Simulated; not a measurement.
# Free carriers and the phonons of GaN (F-43m)

Aim: how far do free carriers move the optical modes of GaN (F-43m)?

Main program and level: unnamed code; DFT LDA, scalar-relativistic, plane waves, PAW; PAW set soft_1.

## 1. Starting point

The structure is cubic, space group F-43m (No. 216). Conventional cell: a = 4.507 Å, b = 4.507 Å, c = 4.507 Å, α = 90.00°, β = 90.00°, γ = 90.00°. Nearest to N lie 4 Ga at 1.95 Å. Ga has 4 N at 1.95 Å nearest. Farther neighbours and most contacts between anions are not listed.

## 2. Bringing the structure to rest

Harmonic phonons are second derivatives at a point where the forces vanish, and they are wanted at zero stress, so atoms and cell are relaxed first.

input.yaml reads:

```yaml
crystal:
  lattice:
    - [0.0, 2.2535006075, 2.2535006075]
    - [2.2535006075, 0.0, 2.2535006075]
    - [2.2535006075, 2.2535006075, 0.0]
  atoms:
    - { symbol: "N", position: [0.25, 0.25, 0.25] }
    - { symbol: Ga, position: [0.0, 0.0, 0.0] }
kpoints:
  mp_grid: { grid: [10, 10, 10] }
hamiltonian:
  xc: lda
  pseudopotentials: { kind: paw, paw: { folder: soft_1 }, xc_functional: pbe }
scf:
  occupations: { method: gaussian, width: 0.02 }
output:
  forces: true
  stress: true
  eigenvalues: true
relax:
  adjacent_minimum: "off"
  f_tol: 0.005
  max_steps: 80
  cell: { stress_tol: 0.05 }
```

On the command line:

```bash
$ dft run input.yaml --threads 8 --pin off --max-ram 16384MiB --backend cpu --events-out ev --progress --plain --runs-dir out
```

Numbers of over 12 decimals in the logs are rounded to 6 here.

What it wrote:

```text
Engine: dft, aarch64-unknown-linux-gnu
Pseudopotentials: kind: paw
Pseudopotential: N, paw, valence charge 5, recommended cutoff 420 eV (normal), soft_1/N.paw
Pseudopotential: Ga, paw, valence charge 13, recommended cutoff 420 eV (normal), soft_1/Ga.paw
Functional definition: SPW92
  exchange = slater_x
  correlation = pw_c
Crystal: 2 atoms, lattice volume = 22.888 Å³
Basis set: ecut = 420 eV, 459 PW (Γ)
Bands: 13, of which v1, the nominal top of the filled ones, is band 9 counted from 1 (8 counted from 0)
Symmetry: 24 space group operations
Space group: F-43m (ITA 216), of the structure as read, at distance tolerance 2.8e-5 Å
k-points: 47 of 1000 (time reversal used)
Non-local potential: N, projectors of the file, l = 0: 2, l = 1: 2, l = 2: 1
Non-local potential: Ga, projectors of the file, l = 0: 2, l = 1: 2, l = 2: 3, l = 3: 1
PAW form: soft (Blöchl's): semilocal exchange-correlation on the pseudo side does not see the compensation charge
PAW frozen core: N, regenerated for the run's functional, and the local potential with it (the file was generated under x = pbe(κ = 0.804, μ = 0.219515), c = pbe(β = 0.066725))
PAW frozen core: Ga, regenerated for the run's functional, and the local potential with it (the file was generated under x = pbe(κ = 0.804, μ = 0.219515), c = pbe(β = 0.066725))
PAW one-centre angular grid: N, 110 points (default); XC on 64 Gauss nodes
PAW one-centre angular grid: Ga, 590 points (default); XC on 64 Gauss nodes
Initial density: superposition of atomic densities (chi_scale 0.1, normalization cell, long waves kept (reshape's long-wave potential 0.00 eV rms))
Initial wavefunctions: pseudopotential atomic-orbital guess
Functional: x = slater, c = lda
SCF iter   1: F=—  HF=-4082.668763 eV  |F-HF|=—  |Δ(HF+E_count)|=         —  Δρ=1.02e-1  dr2=2.07e0  ethr=3.10e-3  ⟨swp⟩=4.8  Hψ=3139  notcnv=0
preconditioner: auto → none  [insulator: Δε(μ)=2.582 eV  Ē_g=19.053 eV  σ=0.020 eV  W_gap=1.00  n_scr=8 (ndim 8)  ℏωp=32.9 eV  f_vac=0.000  D(μ)=0.00/eV (n_scr^D=0)  ε∞_Penn≈4.0]
SCF iter   2: F=—  HF=-4082.150932 eV  |F-HF|=—  |Δ(HF+E_count)|=   5.18e-1  Δρ=3.89e-2  dr2=2.88e-1  ethr=3.10e-3  ⟨swp⟩=2.6  Hψ=1415  notcnv=0
SCF iter   3: F=—  HF=-4082.079172 eV  |F-HF|=—  |Δ(HF+E_count)|=   7.18e-2  Δρ=1.14e-2  dr2=1.19e-2  ethr=1.60e-3  ⟨swp⟩=2.9  Hψ=1164  notcnv=0
SCF iter   4: F=—  HF=-4082.071536 eV  |F-HF|=—  |Δ(HF+E_count)|=   7.64e-3  Δρ=1.81e-3  dr2=3.04e-4  ethr=6.64e-5  ⟨swp⟩=2.0  Hψ=1273  notcnv=0
SCF iter   5: F=—  HF=-4082.071385 eV  |F-HF|=—  |Δ(HF+E_count)|=   1.52e-4  Δρ=2.82e-4  dr2=6.51e-6  ethr=1.69e-6  ⟨swp⟩=2.0  Hψ=1216  notcnv=0
SCF iter   6: F=—  HF=-4082.071387 eV  |F-HF|=—  |Δ(HF+E_count)|=   1.84e-6  Δρ=1.69e-5  dr2=3.23e-8  ethr=5.56e-10  ⟨swp⟩=3.6  Hψ=3075  notcnv=0
SCF iter   7: F=-4082.071387 eV  HF=-4082.071387 eV  |F-HF|=3.64e-12  |Δ(HF+E_count)|=   4.53e-9  Δρ=1.03e-6  dr2=9.95e-11  ethr=1.80e-10  ⟨swp⟩=1.9  Hψ=2061  notcnv=0
SCF 1 converged in 7 iterations: F = -4082.071387 eV  dr2 = 9.95e-11
  greatest PAW one-centre occupation: 0.996 electrons in one spin orbital (limit 2), on the Ga atom at site 1 (counted from 0), in its partial waves of l = 2
relax step   1: F+E_penalty+E_count = -4082.07138677 eV  Δ(F+E_penalty+E_count) = +0.000e0 eV  max|allowed force component| = 4.163e-17 eV/Å  Δτ_max = 0.0000 Å  P = -6.500 GPa  Ω = 22.888 Å³  (7 SCF iters, dr2 threshold 1.00e-7 eV, accepted)
Crystal: 2 atoms, lattice volume = 22.421 Å³
Basis set: ecut = 420 eV, 411 PW (Γ)
Initial density: handed on by an earlier stage of this run
Initial wavefunctions: those handed on with the density
iter 1 solved again at ethr=2.24e-5 eV; its pass at ethr=3.10e-3 eV (dr2=4.02e-3 eV) is discarded
SCF iter   1: F=—  HF=-4082.087157 eV  |F-HF|=—  |Δ(HF+E_count)|=         —  Δρ=4.12e-3  dr2=4.09e-3  ethr=2.24e-5  ⟨swp⟩=1.0  Hψ=3928  notcnv=0
preconditioner: auto → none  [insulator: Δε(μ)=1.904 eV  Ē_g=18.830 eV  σ=0.020 eV  W_gap=1.00  n_scr=8 (ndim 8)  ℏωp=33.3 eV  f_vac=0.000  D(μ)=0.00/eV (n_scr^D=0)  ε∞_Penn≈4.1]
SCF iter   2: F=—  HF=-4082.086099 eV  |F-HF|=—  |Δ(HF+E_count)|=   1.06e-3  Δρ=1.34e-3  dr2=4.96e-4  ethr=2.24e-5  ⟨swp⟩=2.7  Hψ=1027  notcnv=0
SCF iter   3: F=—  HF=-4082.085974 eV  |F-HF|=—  |Δ(HF+E_count)|=   1.25e-4  Δρ=3.72e-4  dr2=1.44e-5  ethr=2.75e-6  ⟨swp⟩=2.6  Hψ=979  notcnv=0
SCF iter   4: F=—  HF=-4082.085965 eV  |F-HF|=—  |Δ(HF+E_count)|=   9.43e-6  Δρ=1.07e-4  dr2=1.07e-6  ethr=8.00e-8  ⟨swp⟩=2.1  Hψ=958  notcnv=0
iter 5 did not close the SCF: its close was put off for the readings that it lacked (scf_convergence_deferred on its scf_iter line)
SCF iter   5: F=-4082.085965 eV  HF=-4082.085965 eV  |F-HF|=4.38e-9  |Δ(HF+E_count)|=   9.97e-8  Δρ=1.09e-5  dr2=9.02e-9  ethr=5.94e-9  ⟨swp⟩=2.1  Hψ=1030  notcnv=0
SCF iter   6: F=-4082.085965 eV  HF=-4082.085965 eV  |F-HF|=1.55e-11  |Δ(HF+E_count)|=   6.50e-9  Δρ=8.34e-7  dr2=8.38e-11  ethr=5.01e-11  ⟨swp⟩=1.1  Hψ=1936  notcnv=0
SCF 2 converged in 6 iterations: F = -4082.085965 eV  dr2 = 8.38e-11
relax step   2: F+E_penalty+E_count = -4082.08596511 eV  Δ(F+E_penalty+E_count) = -1.458e-2 eV  max|allowed force component| = 2.429e-17 eV/Å  Δτ_max = 0.0000 Å  P = -2.697 GPa  Ω = 22.421 Å³  energy of the carried Pulay correction = +1.081e-3 eV  (6 SCF iters, dr2 threshold 2.00e-7 eV, accepted)
Crystal: 2 atoms, lattice volume = 22.102 Å³
iter 1 solved again at ethr=1.11e-5 eV; its pass at ethr=3.10e-3 eV (dr2=2.00e-3 eV) is discarded
SCF iter   1: F=—  HF=-4082.089883 eV  |F-HF|=—  |Δ(HF+E_count)|=         —  Δρ=2.94e-3  dr2=2.04e-3  ethr=1.11e-5  ⟨swp⟩=1.4  Hψ=3579  notcnv=0
preconditioner: auto → none  [insulator: Δε(μ)=1.988 eV  Ē_g=18.939 eV  σ=0.020 eV  W_gap=1.00  n_scr=8 (ndim 8)  ℏωp=33.5 eV  f_vac=0.000  D(μ)=0.00/eV (n_scr^D=0)  ε∞_Penn≈4.1]
SCF iter   2: F=—  HF=-4082.089350 eV  |F-HF|=—  |Δ(HF+E_count)|=   5.32e-4  Δρ=9.57e-4  dr2=2.48e-4  ethr=1.11e-5  ⟨swp⟩=2.6  Hψ=1011  notcnv=0
SCF iter   3: F=—  HF=-4082.089288 eV  |F-HF|=—  |Δ(HF+E_count)|=   6.25e-5  Δρ=2.92e-4  dr2=8.83e-6  ethr=1.38e-6  ⟨swp⟩=2.9  Hψ=1004  notcnv=0
SCF iter   4: F=—  HF=-4082.089283 eV  |F-HF|=—  |Δ(HF+E_count)|=   4.84e-6  Δρ=8.23e-5  dr2=6.01e-7  ethr=4.90e-8  ⟨swp⟩=2.2  Hψ=974  notcnv=0
iter 5 did not close the SCF: its close was put off for the readings that it lacked (scf_convergence_deferred on its scf_iter line)
SCF iter   5: F=-4082.089283 eV  HF=-4082.089283 eV  |F-HF|=1.04e-9  |Δ(HF+E_count)|=   8.80e-8  Δρ=6.35e-6  dr2=3.18e-9  ethr=3.34e-9  ⟨swp⟩=2.0  Hψ=856  notcnv=0
SCF iter   6: F=-4082.089283 eV  HF=-4082.089283 eV  |F-HF|=1.06e-10  |Δ(HF+E_count)|=   1.96e-9  Δρ=8.20e-7  dr2=9.89e-11  ethr=1.76e-11  ⟨swp⟩=1.3  Hψ=1863  notcnv=0
SCF 3 converged in 6 iterations: F = -4082.089283 eV  dr2 = 9.89e-11
relax step   3: F+E_penalty+E_count = -4082.08928301 eV  Δ(F+E_penalty+E_count) = -3.318e-3 eV  max|allowed force component| = 1.850e-17 eV/Å  Δτ_max = 0.0000 Å  P = +0.160 GPa  Ω = 22.102 Å³  energy of the carried Pulay correction = +1.833e-3 eV  (6 SCF iters, dr2 threshold 2.00e-7 eV, accepted)
[...]
relax step   4: F+E_penalty+E_count = -4082.08924968 eV  Δ(F+E_penalty+E_count) = +3.333e-5 eV  max|allowed force component| = 1.966e-17 eV/Å  Δτ_max = 0.0000 Å  P = -0.004 GPa  Ω = 22.119 Å³  energy of the carried Pulay correction = +1.791e-3 eV  (6 SCF iters, dr2 threshold 6.44e-8 eV, accepted)
[...]
relax step   5: F+E_penalty+E_count = -4082.08780461 eV  Δ(F+E_penalty+E_count) = +1.445e-3 eV  max|allowed force component| = 4.163e-17 eV/Å  Δτ_max = 0.0000 Å  P = -0.107 GPa  Ω = 22.119 Å³  stress off target by 1.07e-1 GPa  SCF on the basis re-selected at this cell (its energy is not comparable with the rows above)  (6 SCF iters)
[...]
relax step   6: F+E_penalty+E_count = -4082.08783562 eV  Δ(F+E_penalty+E_count) = -3.101e-5 eV  max|allowed force component| = 4.626e-18 eV/Å  Δτ_max = 0.0000 Å  P = -0.001 GPa  Ω = 22.108 Å³  energy of the carried Pulay correction = +2.715e-5 eV  (6 SCF iters, dr2 threshold 2.85e-8 eV, accepted)
iter 1 solved again at ethr=2.05e-8 eV; its pass at ethr=3.10e-3 eV (dr2=3.69e-6 eV) is discarded
SCF iter   1: F=—  HF=-4082.087777 eV  |F-HF|=—  |Δ(HF+E_count)|=         —  Δρ=5.48e-6  dr2=9.95e-10  ethr=2.05e-8  ⟨swp⟩=3.2  Hψ=4954  notcnv=0
preconditioner: auto → none  [insulator: Δε(μ)=1.961 eV  Ē_g=18.927 eV  σ=0.020 eV  W_gap=1.00  n_scr=8 (ndim 8)  ℏωp=33.5 eV  f_vac=0.000  D(μ)=0.00/eV (n_scr^D=0)  ε∞_Penn≈4.1]
SCF iter   2: F=—  HF=-4082.087778 eV  |F-HF|=—  |Δ(HF+E_count)|=   1.43e-6  Δρ=2.80e-6  dr2=2.93e-10  ethr=5.53e-12  ⟨swp⟩=2.0  Hψ=1025  notcnv=0
SCF iter   3: F=—  HF=-4082.087778 eV  |F-HF|=—  |Δ(HF+E_count)|=  1.43e-10  Δρ=6.46e-7  dr2=2.13e-11  ethr=1.63e-12  ⟨swp⟩=2.3  Hψ=1009  notcnv=0
iter 4 did not close the SCF: its close was put off for the readings that it lacked (scf_convergence_deferred on its scf_iter line)
SCF iter   4: F=-4082.087778 eV  HF=-4082.087778 eV  |F-HF|=0.00e0  |Δ(HF+E_count)|=  2.18e-11  Δρ=1.53e-7  dr2=1.43e-12  ethr=1.00e-12  ⟨swp⟩=2.0  Hψ=830  notcnv=0
iter 5 did not close the SCF: its close was put off for the readings that it lacked (scf_convergence_deferred on its scf_iter line)
SCF iter   5: F=-4082.087778 eV  HF=-4082.087778 eV  |F-HF|=0.00e0  |Δ(HF+E_count)|=  9.09e-13  Δρ=1.06e-8  dr2=7.00e-15  ethr=1.00e-12  ⟨swp⟩=1.0  Hψ=611  notcnv=0
iter 6 did not close the SCF: its close was put off for the readings that it lacked (scf_convergence_deferred on its scf_iter line)
SCF iter   6: F=-4082.087778 eV  HF=-4082.087778 eV  |F-HF|=1.36e-12  |Δ(HF+E_count)|=  4.55e-13  Δρ=2.02e-9  dr2=2.71e-16  ethr=1.00e-12  ⟨swp⟩=1.0  Hψ=611  notcnv=0
iter 7 did not close the SCF: its close was put off for the readings that it lacked (scf_convergence_deferred on its scf_iter line)
SCF iter   7: F=-4082.087778 eV  HF=-4082.087778 eV  |F-HF|=9.09e-13  |Δ(HF+E_count)|=  4.55e-13  Δρ=2.03e-10  dr2=6.30e-18  ethr=1.00e-12  ⟨swp⟩=1.0  Hψ=611  notcnv=0
SCF iter   8: F=-4082.087778 eV  HF=-4082.087778 eV  |F-HF|=1.36e-12  |Δ(HF+E_count)|=  9.09e-13  Δρ=2.03e-11  dr2=3.54e-20  ethr=1.00e-12  ⟨swp⟩=1.2  Hψ=1458  notcnv=0
SCF 7 converged in 8 iterations: F = -4082.087778 eV  dr2 = 3.54e-20
relax step   7: F+E_penalty+E_count = -4082.08777815 eV  Δ(F+E_penalty+E_count) = +5.747e-5 eV  max|allowed force component| = 1.735e-17 eV/Å  Δτ_max = 0.0000 Å  P = -0.001 GPa  Ω = 22.108 Å³  stress off target by 1.38e-3 GPa  SCF on the basis re-selected at this cell (its energy is not comparable with the rows above)  (8 SCF iters)
basis re-selected at this cell: Δ(F+E_penalty+E_count) = +5.747e-5 eV, ΔP = -0.001 GPa vs the last step (what re-selecting the basis moved, of the pressure what is left beyond the Pulay correction that the steps carried, after the strain that the cell walked since its last selection, with what the two solves' SCF thresholds leave and, on support functions, any second-order correction that the steps lacked; it is no m [...]
SCF converged after 8 iterations
Free energy (F): -4082.087778 eV
Harris-Foulkes:  -4082.087778 eV  (|F-HF|=1.36e-12)
Internal energy: -4082.087778 eV  (E = F + TS)
E sigma→0 (E₀):  -4082.087778 eV
Fermi energy:    10.786264 eV
--- Per-component energies (eV) ---
  E_band       = -4.800309
  E_kinetic    = 241.784932
  E_local      = -1390.188624  (includes V_loc(G=0)·N_el)
  E_nonlocal   = -51.791858
  E_hartree    = 883.352142
  E_xc         = -121.845786
  E_vxc        = -131.438246  (∫ρ·V_xc dr)
  E_paw        = -2039.317283  (= ΣΔE_a)
  E_vpaw       = -439.871437  (= ΣTr[D̂ρ^β])
  E_aug_tail   = 0.000639  (compensation charges beyond the density's cutoff)
  E_ewald      = -1605.890465
  E_core_change = 1.808525  (= ΣΔE_core)
  E_smearing   = -0.000000  (= −TS)
  E_closure    = -0.000000  (closes the sum)
  Σ components = -4082.087778   (vs F -4082.087778, Δ=0.00e0)
--- Forces (eV/Å), atoms counted from 1 ---
  atom   1  N     -0.00000000     0.00000000     0.00000000
  atom   2  Ga    -0.00000000     0.00000000     0.00000000
  max |Σ_I F_I| component: 5.78e-17 eV/Å
--- Stress (GPa, compression-positive) ---
       -0.001384      -0.000000      -0.000000
       -0.000000      -0.001384       0.000000
        0.000000       0.000000      -0.001384
  P = ⅓ Tr σ = -0.0014 GPa (-0.014 kbar)
--- Band table (eV; the first three rows and the last of 47) ---
  k-point 0: bands = [... 5 lower, -3.4683, 9.8055, 9.8055, 9.8055, 11.7668, 20.1474, 20.1474, 20.1474]
  k-point 1: bands = [... 5 lower, -3.4698, 8.7244, 9.6920, 9.6920, 12.5799, 19.6436, 20.3182, 20.3182]
  k-point 2: bands = [... 5 lower, -3.4687, 6.8628, 9.4143, 9.4143, 13.6387, 18.8623, 20.5904, 20.5904]
  k-point 46: bands = [... 5 lower, -1.3030, 3.8369, 6.0209, 6.0263, 15.6019, 18.1657, 20.6834, 20.9635]
--- Relaxed structure (5 steps of the walk, 5 accepted, 2 SCFs on fresh bases) ---
  F+E_penalty+E_count = -4082.08777815 eV   max|allowed force component| = 1.735e-17 eV/Å   (the final SCF, on the basis selected at the relaxed cell)
  cell:  # Å, volume = 22.1077 Å³
    - [0, 2.227603, 2.227603]
    - [2.227603, 0, 2.227603]
    - [2.227603, 2.227603, 0]
  atoms:
    - { symbol: N, position: [0.25, 0.25, 0.25] }
    - { symbol: Ga, position: [0, 0, 0] }
```

It took 2 s on 8 threads of Arm Neoverse V2, shared host; peak memory 0.34 GiB; 11 s of CPU time.

The steps of the relaxation:

| step | energy less that of the first step (eV) | largest force component (eV/Å) | pressure (GPa) | volume (Å³) |
| --- | --- | --- | --- | --- |
| 1 | 0.0000 | 0.0000 | -6.50 | 22.89 |
| 2 | -0.0146 | 0.0000 | -2.70 | 22.42 |
| 3 | -0.0179 | 0.0000 | 0.16 | 22.10 |
| 4 | -0.0179 | 0.0000 | 0.00 | 22.12 |
| 5* | -0.0164 | 0.0000 | -0.11 | 22.12 |
| 6 | -0.0164 | 0.0000 | 0.00 | 22.11 |
| 7* | -0.0164 | 0.0000 | 0.00 | 22.11 |

Relaxation steps marked * repeat the geometry before them on a plane-wave basis chosen anew for their cell, so energy and pressure can jump there.

The run keeps the 24 symmetry operations that it works with, so distortions that break them were not tested.

| conventional cell, symmetrised | before | after | change |
| --- | --- | --- | --- |
| a (Å) | 4.507 | 4.455 | -1.1 % |
| b (Å) | 4.507 | 4.455 | -1.1 % |
| c (Å) | 4.507 | 4.455 | -1.1 % |
| volume (Å³/atom) | 11.44 | 11.05 | -3.4 % |

Final coordinates:

```
N Ga
1.0
     0.00000    2.22760    2.22760
     2.22760    0.00000    2.22760
     2.22760    2.22760    0.00000
N Ga
1 1
Direct
  0.25000 0.25000 0.25000
  0.00000 0.00000 0.00000
```

Numbers from this step:

```
pressure          : -0.001384 GPa
gap on the k-mesh : 1.961 eV
volume per atom   : 11.05 Å³
```

In this step the volume went from 11.44 to 11.05 Å³/atom.

## 3. Tight relaxation

Phonons need small forces and stress, so the relaxation is finished with tight tolerances on 12×12×12 k points.

input.yaml, the sections that differ from step 2:

```yaml
crystal:
  lattice:
    - [0.0, 2.2276025113, 2.2276025113]
    - [2.2276025113, 0.0, 2.2276025113]
    - [2.2276025113, 2.2276025113, 0.0]
  atoms:
    - { symbol: "N", position: [0.25, 0.25, 0.25] }
    - { symbol: Ga, position: [0.0, 0.0, 0.0] }
kpoints:
  mp_grid: { grid: [12, 12, 12] }
scf:
  occupations: { method: fixed }
relax:
  adjacent_minimum: "off"
  f_tol: 0.001
  max_steps: 60
  cell: { stress_tol: 0.01 }
# hamiltonian, output: as in step 2
```

What it wrote:

```text
[...]
Crystal: 2 atoms, lattice volume = 22.108 Å³
Basis set: ecut = 420 eV, 411 PW (Γ)
Bands: 13, of which v1, the nominal top of the filled ones, is band 9 counted from 1 (8 counted from 0)
Symmetry: 24 space group operations
[...]
k-points: 72 of 1728 (time reversal used)
[...]
k-point 71: bands = [... 5 lower, -1.2721, 3.8936, 5.9120, 5.9422, 15.9946, 18.3826, 20.2309, 20.8609]
--- Relaxed structure (1 steps of the walk, 1 accepted, 1 SCFs on fresh bases) ---
[...]
cell:  # Å, volume = 22.1077 Å³
    - [0.0, 2.2276025113, 2.2276025113]
    - [2.2276025113, 0.0, 2.2276025113]
    - [2.2276025113, 2.2276025113, 0.0]
  atoms:
    - { symbol: N, position: [0.25, 0.25, 0.25] }
    - { symbol: Ga, position: [0.0, 0.0, 0.0] }
[key lines of the parts left out:]
SCF converged after 5 iterations
Free energy (F): -4082.087848 eV
Fermi energy:    9.805454 eV
P = ⅓ Tr σ = -0.0007 GPa (-0.007 kbar)
```

Wall time 0.78 s (8 threads); peak memory 0.33 GiB; 4.5 s of CPU time.

Little changed from the start: no atom moved by 0.005 Å and no cell edge by 0.1 %.

Numbers from this step:

| Quantity | Value |
| --- | --- |
| pressure | -7.36e-4 GPa |

The forces vanish by symmetry and the pressure is -0.001 GPa, within the tolerances set. The cell now holds 11.05 Å³/atom.

## 4. Ground state of a member: no carriers

The cell of the neutral crystal is kept with no carriers. The bands are sampled on 30×30×30 points with Fermi-Dirac filling of 0.03 eV.

input.yaml, the sections that differ from step 3:

```yaml
kpoints:
  mp_grid: { grid: [30, 30, 30] }
scf:
  occupations: { method: fermi_dirac, width: 0.03 }
# crystal, hamiltonian, output: as in step 3
# relax: removed
```

What it wrote:

```text
[...]
Crystal: 2 atoms, lattice volume = 22.108 Å³
Basis set: ecut = 420 eV, 411 PW (Γ)
Bands: 13, of which v1, the nominal top of the filled ones, is band 9 counted from 1 (8 counted from 0)
Symmetry: 24 space group operations
[...]
k-points: 752 of 27000 (time reversal used)
[...]
SCF iter   1: F=—  HF=-4082.731317 eV  |F-HF|=—  |Δ(HF+E_count)|=         —  Δρ=1.07e-1  dr2=2.22e0  ethr=3.10e-3  ⟨swp⟩=4.7  Hψ=49948  notcnv=0
[...]
SCF iter   7: F=-4082.087825 eV  HF=-4082.087825 eV  |F-HF|=4.96e-11  |Δ(HF+E_count)|=   6.45e-9  Δρ=9.70e-7  dr2=9.20e-11  ethr=1.66e-10  ⟨swp⟩=4.3  Hψ=34843  notcnv=0
SCF 1 converged in 7 iterations: F = -4082.087825 eV  dr2 = 9.20e-11
[...]
SCF converged after 7 iterations
Free energy (F): -4082.087825 eV
[...]
Internal energy: -4082.087825 eV  (E = F + TS)
E sigma→0 (E₀):  -4082.087825 eV
Fermi energy:    10.842164 eV
[...]
--- Stress (GPa, compression-positive) ---
        0.000551       0.000000      -0.000000
       -0.000000       0.000551       0.000000
       -0.000000       0.000000       0.000551
  P = ⅓ Tr σ = 0.0006 GPa (0.006 kbar)
--- Band table (eV; the first three rows and the last of 752) ---
  k-point 0: bands = [... 5 lower, -3.4683, 9.8054, 9.8054, 9.8054, 11.7667, 20.1474, 20.1474, 20.1474]
  k-point 1: bands = [... 5 lower, -3.4685, 9.6437, 9.7922, 9.7922, 11.8983, 20.0806, 20.1685, 20.1685]
  k-point 2: bands = [... 5 lower, -3.4691, 9.2453, 9.7535, 9.7535, 12.2074, 19.8984, 20.2287, 20.2287]
  k-point 751: bands = [... 5 lower, -1.2756, 3.8869, 5.9247, 5.9519, 15.9464, 18.3571, 20.2861, 20.8735]
```

Wall time 2.7 s (8 threads); peak memory 0.57 GiB.

The forces vanish by symmetry.

[end of part 1 of 2]

[Logs are printed without paths, hosts, clocks, repeated set-up lines and the standing remarks that a program may print on its own settings, such as how far it seeks lower states.]

[Hosts, paths, dates, database ids (printed as entryN), source tags and the programs' standing remarks are cut or masked in the printed files.]
